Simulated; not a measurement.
SnS2/ZrS2 (heterobilayer), computed twice by G0W0.

The cell holds 6 atoms: 1 Sn, 4 S and 1 Zr. Its edges and angles: a = 3.658 Å, b = 3.658 Å, c = 40.800 Å, α = 90.0°, β = 90.0°, γ = 120.0°. Regions: layer 1 (SnS2), 3 atoms (1 Sn and 2 S); layer 2 (ZrS2), 3 atoms (1 Zr and 2 S). Vacuum lies along c.

```xyz
6
Lattice="3.6582 0.0000 0.0000 -1.8291 3.1681 0.0000 0.0000 0.0000 40.8000" Properties=species:S:1:pos:R:3
Sn    0.0000    0.0000   17.4756
S     0.0000    2.1121   18.9588
S     1.8291    1.0560   15.9911
Zr    0.0000    2.1121   23.3572
S     1.8291    1.0560   24.8089
S     0.0000    0.0000   21.9069
```

The structure was relaxed with PBE-D3(BJ). The runs that relaxed it are not among those shown.

The first (start PBE, 6×6×1 mesh, 697 empty bands, screening to 75 eV, PAW set soft_1 files; 4 threads of Arm Neoverse V1, shared host) gave, on its mesh: starting gap 1.06 eV, G0W0 gap 2.06 eV, mean of 1 + 4πα/V (set by the cell height) 2.91, 17 min.

Q: The second changes empty bands from 697 to 281 and screening cutoff (eV) from 75.0 to 41. What does it give?

It gave: starting gap 1.06 eV, G0W0 gap 2.00 eV, mean of 1 + 4πα/V (set by the cell height) 2.93, 2.8 min. The G0W0 gap moves by −0.06 eV, +0.00 eV from the start and −0.06 eV from the correction. Σc changes by +0.30 eV at the valence top and +0.24 eV at the conduction bottom, and Σx − Vxc between them by +0.00 eV.

Limits: not at the basis limit; coarse mesh for a sheet; no spin-orbit coupling.

[Paths, hosts, dates, memory and timing lines, banners, echoed tables and standing remarks are left out of the program output.]

[Logs are printed without paths, hosts, clocks, repeated set-up lines and the standing remarks that a program may print on its own settings, such as how far it seeks lower states.]

[Runs of the session that timed out or met a known fault of the program may be left out.]

[Cells called generated may have been cut or substituted from an entry of the Crystallography Open Database or the Materials Project.]

[Hosts, paths, dates, database ids (printed as entryN), source tags and the programs' standing remarks are cut or masked in the printed files.]
